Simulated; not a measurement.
Records of electronic-structure calculations.

**Relaxing Zr2CO2 MXene, 4 layers (80 atoms)**

The cell holds 80 atoms: 16 C, 32 Zr and 32 O. Its edges and angles: a = 6.752 Å, b = 6.752 Å, c = 40.780 Å, α = 90.0°, β = 90.0°, γ = 120.0°. It derives from Zr2CO2 (Zr2CO2 MXene). 4 layers of Zr2CO2 MXene (a = 3.31 A), 2 x 2 cells, biaxial strain +2 %, every second layer slid by 0.000 of a1 + 2 a2; facing atoms 2.84, 2.72, 2.82 A apart; 14 A of vacuum; then relaxed. Regions: layer 1, 20 atoms (4 C, 8 Zr and 8 O); layer 2, 20 atoms (4 C, 8 Zr and 8 O); layer 3, 20 atoms (4 C, 8 Zr and 8 O); layer 4, 20 atoms (4 C, 8 Zr and 8 O). Vacuum lies along c.

* method: Kohn-Sham DFT, PBE+D4, PAW (set soft_2), plane waves
* program: unnamed code
* settings of one run: cutoff 420 eV, 2×2×1 k-mesh, Gaussian occupations, smearing width 0.025 eV
* cost: 4 runs, 10 min in all on 8 threads of Arm Neoverse V2, shared host (the runs of this entry)
* notes: The program’s warnings: xc potential rough in thin density.
* energy change in the relaxation: -56.8 meV/atom
* r.m.s. displacement: 1.546 Å
* largest displacement: 2.152 Å
* free energy per atom: -1952.1296 eV/atom
* r.m.s. force component: 0.00161 eV/Å
* spacing of highest filled and lowest empty level: 0.7415 eV
* potential in mid-vacuum, over the Fermi level: 4.763 eV
* wall time of the 3 DFT runs: 10 min

Relaxation lowers the energy by 56.8 meV/atom and moves atoms by 1.5 Å r.m.s.; the r.m.s. force component goes from 0.43 to 0.0016 eV/Å. By the final cutoffs 0 of 192 bonded pairs parted and 24 joined. From the first step to the last the energy fell by 4.544 eV, and the largest move was 2.15 Å (O10, with 12 other atoms within 2 % of it).

[Hosts, paths, dates, database ids (printed as entryN), source tags and the programs' standing remarks are cut or masked in the printed files.]
